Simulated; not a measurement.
## Vibrations of species on Ge(100)-2x1 dimers

Aim: bond lengths and vibrational modes of species bound on Ge(100)-2x1 dimers.

Method: DFT PBE, scalar-relativistic, plane waves, PAW; PAW set soft_1.

## 1. The bulk crystal behind the slab

Symmetry: Fd-3m, No. 227, cubic system. The conventional cell has a = 5.720 Å, b = 5.720 Å, c = 5.720 Å, α = 90.00°, β = 90.00°, γ = 90.00°. Ge has 4 Ge at 2.48 Å nearest.

## 2. Relaxation of the host

The host crystal is relaxed at the same level, and its volume sets the scale of the cells that follow.

File input.yaml:

```yaml
crystal:
  lattice:
    - [0.0, 2.86, 2.86]
    - [2.86, 0.0, 2.86]
    - [2.86, 2.86, 0.0]
  atoms:
    - { symbol: Ge, position: [0.0, 0.0, 0.0] }
    - { symbol: Ge, position: [0.25, 0.25, 0.25] }
kpoints:
  mp_grid: { grid: [10, 10, 10] }
hamiltonian:
  xc: pbe
  pseudopotentials: { kind: paw, paw: { folder: soft_1 } }
scf:
  occupations: { method: gaussian, width: 0.02 }
output:
  forces: true
  stress: true
  eigenvalues: true
relax:
  adjacent_minimum: "off"
  f_tol: 0.002
  max_steps: 60
  cell: { stress_tol: 0.02 }
```

Run with:

```sh
> dft run input.yaml --threads 8 --pin off --max-ram 20480MiB --backend cpu --events-out ev --progress --plain --runs-dir out
```

Numbers of over 12 decimals in the logs are rounded to 6 here.

The log of the run:

```text
The last accepted step is kept in <dir> (removed where the run ends without a failure and the disk answers)
Engine: dft, x86_64-unknown-linux-gnu
Pseudopotentials: kind: paw
Pseudopotential: Ge, paw, valence charge 14, recommended cutoff 420 eV (normal), soft_1/Ge.paw
Functional definition: PBE
  parameter kappa = 0.804
  parameter beta = 0.066725
  exchange = pbe_x(kappa = kappa, mu = beta*pi^2/3)
[...]
--- Relaxed structure (3 steps of the walk, 3 accepted, 1 SCFs on fresh bases) ---
  F+E_penalty+E_count = -8589.97761606 eV   max|allowed force component| = 8.789e-17 eV/Å   (the final SCF, on the basis selected at the relaxed cell)
  cell:  # Å, volume = 47.7922 Å³
    - [0, 2.880331, 2.880331]
    - [2.880331, 0, 2.880331]
    - [2.880331, 2.880331, 0]
  atoms:
    - { symbol: Ge, position: [0, 0, 0] }
    - { symbol: Ge, position: [0.25, 0.25, 0.25] }
[key lines of the parts left out:]
SCF converged after 7 iterations
Free energy (F): -8589.977616 eV
Fermi energy:    7.851248 eV
P = ⅓ Tr σ = 0.0167 GPa (0.167 kbar)
```

Run time: 2.9 s. Hardware: 8 threads of Intel Xeon at 2.70GHz, shared host; peak memory 0.42 GiB.

Step by step:

| step | energy less that of the first step (eV) | largest force component (eV/Å) | pressure (GPa) | volume (Å³) |
| --- | --- | --- | --- | --- |
| 1 | 0.0000 | 0.0000 | 1.34 | 46.79 |
| 2 | -0.0039 | 0.0000 | 0.23 | 47.62 |
| 3 | -0.0040 | 0.0000 | 0.01 | 47.79 |
| 4* | -0.0042 | 0.0000 | 0.02 | 47.79 |

Relaxation steps marked * repeat the geometry before them on a plane-wave basis chosen anew for their cell, so energy and pressure can jump there.

The run keeps the 48 symmetry operations that it works with, so distortions that break them were not tested.

| conventional cell, symmetrised | before | after | change |
| --- | --- | --- | --- |
| a (Å) | 5.720 | 5.761 | +0.7 % |
| b (Å) | 5.720 | 5.761 | +0.7 % |
| c (Å) | 5.720 | 5.761 | +0.7 % |
| volume (Å³/atom) | 23.39 | 23.90 | +2.1 % |

The relaxed structure:

```cif
data_structure
_symmetry_space_group_name_H-M 'P 1'
_symmetry_Int_Tables_number 1
_cell_length_a 4.0734
_cell_length_b 4.0734
_cell_length_c 4.0734
_cell_angle_alpha 60.000
_cell_angle_beta 60.000
_cell_angle_gamma 60.000
_cell_volume 47.79
loop_
_atom_site_label
_atom_site_type_symbol
_atom_site_fract_x
_atom_site_fract_y
_atom_site_fract_z
_atom_site_occupancy
Ge1 Ge 0.00000 0.00000 0.00000 1
Ge2 Ge 0.25000 0.25000 0.25000 1
```

This step gave:

* pressure: 0.01671 GPa
* volume per atom: 23.90 Å³
* gap on the k-mesh: 0 eV

The forces vanish by symmetry.

The cell grew by 2.1 % in volume.

## 3. Letting the atoms settle: H and SH on one dimer

The slab carries H and SH on one dimer. Its plane takes the lattice constant of the bulk relaxed at this level. The lowest layers and the H atoms that close the back face are held, and the other atoms relax. The program lengthens the typed cell of 26.6 Å along the normal to 46.9 Å, as its cut-off of the electrostatics needs, and moves no atom.

System of this step: H and SH on one dimer on Ge(100)-2x1 dimers. The cell holds 21 atoms: 14 Ge, 6 H and 1 S. Its edges and angles: a = 8.147 Å, b = 4.073 Å, c = 46.859 Å, α = 90.0°, β = 90.0°, γ = 90.0°. It derives from Ge. Vacuum lies along c.

File input.yaml:

```yaml
crystal:
  lattice:
    - [8.1468058348, 0.0, 0.0]
    - [0.0, 4.0734029174, 0.0]
    - [0.0, 0.0, 26.6361464902]
  atoms:
    - { symbol: Ge, position: [0.0, 0.0, 0.317565] }
    - { symbol: Ge, position: [0.5, 0.0, 0.317565] }
    - { symbol: Ge, position: [0.25, 0.0, 0.371633] }
    - { symbol: Ge, position: [0.75, 0.0, 0.371633] }
    - { symbol: Ge, position: [0.25, 0.5, 0.425701] }
    - { symbol: Ge, position: [0.75, 0.5, 0.425701] }
    - { symbol: Ge, position: [0.0, 0.5, 0.479769] }
    - { symbol: Ge, position: [0.5, 0.5, 0.479769] }
    - { symbol: Ge, position: [0.0, 0.0, 0.533837] }
    - { symbol: Ge, position: [0.5, 0.0, 0.533837] }
    - { symbol: Ge, position: [0.25, 0.0, 0.587905] }
    - { symbol: Ge, position: [0.75, 0.0, 0.587905] }
    - { symbol: Ge, position: [0.345722, 0.5, 0.636302] }
    - { symbol: Ge, position: [0.654278, 0.5, 0.636302] }
    - { symbol: H, position: [0.0, 0.314242, 0.283574] }
    - { symbol: H, position: [0.0, 0.685758, 0.283574] }
    - { symbol: H, position: [0.5, 0.314242, 0.283574] }
    - { symbol: H, position: [0.5, 0.685758, 0.283574] }
    - { symbol: H, position: [0.285234, 0.5, 0.690314] }
    - { symbol: S, position: [0.744008, 0.5, 0.716426] }
    - { symbol: H, position: [0.907563, 0.5, 0.707285] }
  periodic: [true, true, false]
kpoints:
  mp_grid: { grid: [4, 8, 1] }
hamiltonian:
  xc: pbe
  pseudopotentials: { kind: paw, paw: { folder: soft_1 } }
scf:
  occupations: { method: gaussian, width: 0.03 }
output:
  forces: true
  eigenvalues: true
relax:
  adjacent_minimum: "off"
  f_tol: 0.003
  max_steps: 120
  constraints: [{ sites: [0, 1, 2, 3, 14, 15, 16, 17] }]
```

The log of the run:

```text
Warning: crystal.periodic: the lattice vector that does not repeat stood 0.000° off the slab's normal, 26.636 Å along it as the deck builds it. The run solves the slab on a vector along the normal, 46.859 Å long, with every atom where it was (on the deck's vector they left 15.11 Å outside them, and the widest stretch free of ions among them is 1.44 Å). A fractional position that the run reports is one of the run's ce [...]
[...]
crystal.periodic: the lattice vector that does not repeat stood 0.000° off the slab's normal, 26.636 Å along it as the deck builds it. The run solves the slab on a vector along the normal, 46.859 Å long, with every atom where it was (on the deck's vector they left 15.11 Å outside them, and the widest stretch free of ions among them is 1.44 Å). A fractional position that the run reports is one of the run's cell, which [...]
[...]
Crystal: 21 atoms, lattice volume = 1555.027 Å³
Basis set: ecut = 420 eV, 30419 PW (Γ), exchange–correlation on 120×60×640 points (8 copies of the dense FFT grid, shifted against one another)
Bands: 125, of which v1, the nominal top of the filled ones, is band 104 counted from 1 (103 counted from 0)
Symmetry: 2 space group operations
[...]
k-points: 15 of 32 (time reversal used)
[...]
SCF iter   1: F=—  HF=-61127.280223 eV  |F-HF|=—  |Δ(HF+E_count)|=         —  Δρ=2.35e-2  dr2=7.73e0  ethr=3.10e-3  ⟨swp⟩=9.1  Hψ=8285  notcnv=0  defer=46
[...]
SCF iter  12: F=-61125.523699 eV  HF=-61125.523699 eV  |F-HF|=1.21e-8  |Δ(HF+E_count)|=   2.52e-7  Δρ=2.76e-6  dr2=1.57e-7  ethr=1.08e-10  ⟨swp⟩=16.6  Hψ=11858  notcnv=0
SCF 1 converged in 12 iterations: F = -61125.523699 eV  dr2 = 1.57e-7
[...]
relax step   1: F+E_penalty+E_count = -61125.52369859 eV  Δ(F+E_penalty+E_count) = +0.000e0 eV  max|allowed force component| = 8.338e-1 eV/Å  Δτ_max = 0.0000 Å  (12 SCF iters, dr2 threshold 2.25e-7 eV, accepted)
[...]
SCF iter   7: F=-61125.640890 eV  HF=-61125.640890 eV  |F-HF|=4.27e-7  |Δ(HF+E_count)|=   7.30e-6  Δρ=5.44e-5  dr2=2.79e-5  ethr=2.09e-8  ⟨swp⟩=16.1  Hψ=9716  notcnv=0
SCF 2 converged in 7 iterations: F = -61125.640890 eV  dr2 = 2.79e-5
relax step   2: F+E_penalty+E_count = -61125.64088985 eV  Δ(F+E_penalty+E_count) = -1.172e-1 eV  max|allowed force component| = 5.312e-1 eV/Å  Δτ_max = 0.1915 Å  (7 SCF iters, dr2 threshold 4.35e-5 eV, accepted)
SCF iter   1: F=—  HF=-61125.703826 eV  |F-HF|=—  |Δ(HF+E_count)|=         —  Δρ=2.09e-3  dr2=3.45e-2  ethr=1.38e-4  ⟨swp⟩=5.4  Hψ=3978  notcnv=0  defer=201
[...]
SCF iter   7: F=-61125.700074 eV  HF=-61125.700077 eV  |F-HF|=3.08e-6  |Δ(HF+E_count)|=   4.88e-6  Δρ=1.68e-5  dr2=6.80e-6  ethr=8.48e-9  ⟨swp⟩=16.9  Hψ=9347  notcnv=0
SCF 3 converged in 7 iterations: F = -61125.700074 eV  dr2 = 6.80e-6
relax step   3: F+E_penalty+E_count = -61125.70007394 eV  Δ(F+E_penalty+E_count) = -5.918e-2 eV  max|allowed force component| = 3.122e-1 eV/Å  Δτ_max = 0.1111 Å  (7 SCF iters, dr2 threshold 1.76e-5 eV, accepted)
[...]
relax step   4: F+E_penalty+E_count = -61125.70307932 eV  Δ(F+E_penalty+E_count) = -3.005e-3 eV  max|allowed force component| = 1.857e-1 eV/Å  Δτ_max = 0.0466 Å  (6 SCF iters, dr2 threshold 3.37e-5 eV, accepted)
[...]
relax step   5: F+E_penalty+E_count = -61125.70524000 eV  Δ(F+E_penalty+E_count) = -2.161e-3 eV  max|allowed force component| = 2.065e-2 eV/Å  Δτ_max = 0.0519 Å  (6 SCF iters, dr2 threshold 1.19e-5 eV, accepted)
[...]
relax step   6: F+E_penalty+E_count = -61125.70524464 eV  Δ(F+E_penalty+E_count) = -4.639e-6 eV  max|allowed force component| = 2.087e-2 eV/Å  Δτ_max = 0.0000 Å  (7 SCF iters, accepted)
[...]
relax step   7: F+E_penalty+E_count = -61125.70555642 eV  Δ(F+E_penalty+E_count) = -3.118e-4 eV  max|allowed force component| = 5.063e-3 eV/Å  Δτ_max = 0.0355 Å  (9 SCF iters, dr2 threshold 2.72e-8 eV, accepted)
[...]
relax step   8: F+E_penalty+E_count = -61125.70560485 eV  Δ(F+E_penalty+E_count) = -4.843e-5 eV  max|allowed force component| = 3.100e-3 eV/Å  Δτ_max = 0.0181 Å  (11 SCF iters, accepted)
SCF iter   1: F=—  HF=-61125.705718 eV  |F-HF|=—  |Δ(HF+E_count)|=         —  Δρ=5.78e-5  dr2=2.41e-5  ethr=1.62e-7  ⟨swp⟩=2.9  Hψ=2887  notcnv=0  defer=152
[...]
SCF iter   8: F=-61125.705608 eV  HF=-61125.705608 eV  |F-HF|=9.02e-10  |Δ(HF+E_count)|=  3.49e-10  Δρ=1.87e-7  dr2=5.94e-10  ethr=4.33e-12  ⟨swp⟩=10.1  Hψ=7706  notcnv=0
SCF 9 converged in 8 iterations: F = -61125.705608 eV  dr2 = 5.94e-10
relax step   9: F+E_penalty+E_count = -61125.70560786 eV  Δ(F+E_penalty+E_count) = -3.004e-6 eV  max|allowed force component| = 2.557e-3 eV/Å  Δτ_max = 0.0017 Å  (8 SCF iters, accepted)
SCF converged after 8 iterations
Free energy (F): -61125.705608 eV
[...]
Internal energy: -61125.705608 eV  (E = F + TS)
E sigma→0 (E₀):  -61125.705608 eV
Fermi energy:    -4.462315 eV
[...]
--- Forces (eV/Å), atoms counted from 1 ---
  atom   1  Ge    -0.00079124     0.00000000     0.01616604
  atom   2  Ge     0.00133367     0.00000000     0.10301946
  atom   3  Ge    -0.20116094     0.00000000    -0.25448190
  atom   4  Ge     0.20079451     0.00000000    -0.25241216
  atom   5  Ge     0.00029431     0.00000000    -0.00020535
  atom   6  Ge     0.00072780     0.00000000     0.00013540
  atom   7  Ge    -0.00062957     0.00000000     0.00024508
  atom   8  Ge    -0.00057348     0.00000000     0.00028420
  atom   9  Ge     0.00003535     0.00000000    -0.00013902
  atom  10  Ge     0.00053566     0.00000000     0.00032194
  atom  11  Ge    -0.00049183     0.00000000    -0.00026609
  atom  12  Ge    -0.00017068     0.00000000     0.00002929
  atom  13  Ge     0.00015341     0.00000000     0.00065118
  atom  14  Ge     0.00047741     0.00000000     0.00006936
  atom  15  H      0.00019723    -0.40753717     0.08931289
  atom  16  H      0.00019723     0.40753717     0.08931289
  atom  17  H     -0.00022760    -0.39619965     0.10457254
  atom  18  H     -0.00022760     0.39619965     0.10457254
  atom  19  H     -0.00010524     0.00000000    -0.00074935
  atom  20  S     -0.00255727     0.00000000     0.00044830
  atom  21  H      0.00222249     0.00000000    -0.00090160
  max |Σ_I F_I| component: 3.36e-5 eV/Å
--- Band table (eV; the first three rows and the last of 15) ---
  k-point 0: bands = [... 100 lower, -5.7737, -5.2423, -5.1527, -4.8738, -3.9829, -3.8933, -3.6912, -3.5417, ... 17 higher]
  k-point 1: bands = [... 100 lower, -5.9357, -5.5691, -5.2870, -5.1377, -3.4910, -3.3150, -3.1098, -3.0016, ... 17 higher]
  k-point 2: bands = [... 100 lower, -6.1257, -5.9509, -5.5242, -5.1992, -3.5462, -3.3320, -3.1065, -2.6700, ... 17 higher]
  k-point 14: bands = [... 100 lower, -6.6948, -6.6807, -6.5769, -6.1031, -3.2310, -2.9152, -2.8078, -2.6589, ... 17 higher]
  ° read free of the cell's end (the report's vacuum.weakly_bound_levels)
--- Relaxed structure (9 steps of the walk, 9 accepted, 0 SCFs on fresh bases) ---
  F+E_penalty+E_count = -61125.70560786 eV   max|allowed force component| = 2.557e-3 eV/Å
  cell:  # Å, volume = 1555.0270 Å³
    - [8.1468058348, 0.0, 0.0]
    - [0.0, 4.0734029174, 0.0]
    - [0.0, 0.0, 46.859019]
  atoms:
    - { symbol: Ge, position: [0.0, 0.0, 0.180514] }
    - { symbol: Ge, position: [0.5, 0.0, 0.180514] }
    - { symbol: Ge, position: [0.25, 0.0, 0.211248] }
    - { symbol: Ge, position: [0.750000, 0.0, 0.211248] }
    - { symbol: Ge, position: [0.246509, 0.5, 0.241713] }
    - { symbol: Ge, position: [0.753519, 0.5, 0.241707] }
    - { symbol: Ge, position: [-0.000121409, 0.5, 0.274100] }
    - { symbol: Ge, position: [0.500093, 0.5, 0.270520] }
    - { symbol: Ge, position: [-0.000342953, 0.0, 0.305763] }
    - { symbol: Ge, position: [0.500469, 0.0, 0.300120] }
    - { symbol: Ge, position: [0.264562, 0.0, 0.333676] }
    - { symbol: Ge, position: [0.735558, 0.0, 0.334038] }
    - { symbol: Ge, position: [0.341877, 0.5, 0.360885] }
    - { symbol: Ge, position: [0.652913, 0.5, 0.361414] }
    - { symbol: H, position: [0.0, 0.314242, 0.161192] }
    - { symbol: H, position: [0.0, 0.685758, 0.161192] }
    - { symbol: H, position: [0.5, 0.314242, 0.161192] }
    - { symbol: H, position: [0.5, 0.685758, 0.161192] }
    - { symbol: H, position: [0.276264, 0.5, 0.392077] }
    - { symbol: S, position: [0.722993, 0.5, 0.408079] }
    - { symbol: H, position: [0.886727, 0.5, 0.403086] }
```

The job ended after 6.9 min (8 threads; peak memory 7.2 GiB; 52 min of CPU time).

Step by step:

| step | energy less that of the first step (eV) | largest force component (eV/Å) |
| --- | --- | --- |
| 1 | 0.0000 | 0.8338 |
| 2 | -0.1172 | 0.5312 |
| 3 | -0.1764 | 0.3122 |
| 4 | -0.1794 | 0.1857 |
| 5 | -0.1815 | 0.0207 |
| 6 | -0.1815 | 0.0209 |
| 7 | -0.1819 | 0.0051 |
| 8 | -0.1819 | 0.0031 |
| 9 | -0.1819 | 0.0026 |

Forces are held to the 2 operations that the run works with; a distortion that breaks them can't arise in this run.

The atoms that moved most (Å):

| atom | dx | dy | dz | length |
| --- | --- | --- | --- | --- |
| H21 | -0.170 | 0.000 | 0.049 | 0.177 |
| S20 | -0.171 | 0.000 | 0.039 | 0.176 |
| Ge10 | 0.004 | 0.000 | -0.156 | 0.156 |
| Ge11 | 0.119 | 0.000 | -0.024 | 0.121 |
| Ge12 | -0.118 | 0.000 | -0.007 | 0.118 |
| Ge9 | -0.003 | 0.000 | 0.108 | 0.108 |
| Ge8 | 0.001 | 0.000 | -0.103 | 0.103 |
| H19 | -0.073 | 0.000 | -0.015 | 0.075 |

This step gave:

| Item | Value |
| --- | --- |
| gap on the k-mesh | 0.7151 eV |

The largest force component left on a free atom is 2.6 meV/Å.

[end of part 1 of 3]

[Logs are printed without paths, hosts, clocks, repeated set-up lines and the standing remarks that a program may print on its own settings, such as how far it seeks lower states.]

[Hosts, paths, dates, database ids (printed as entryN), source tags and the programs' standing remarks are cut or masked in the printed files.]
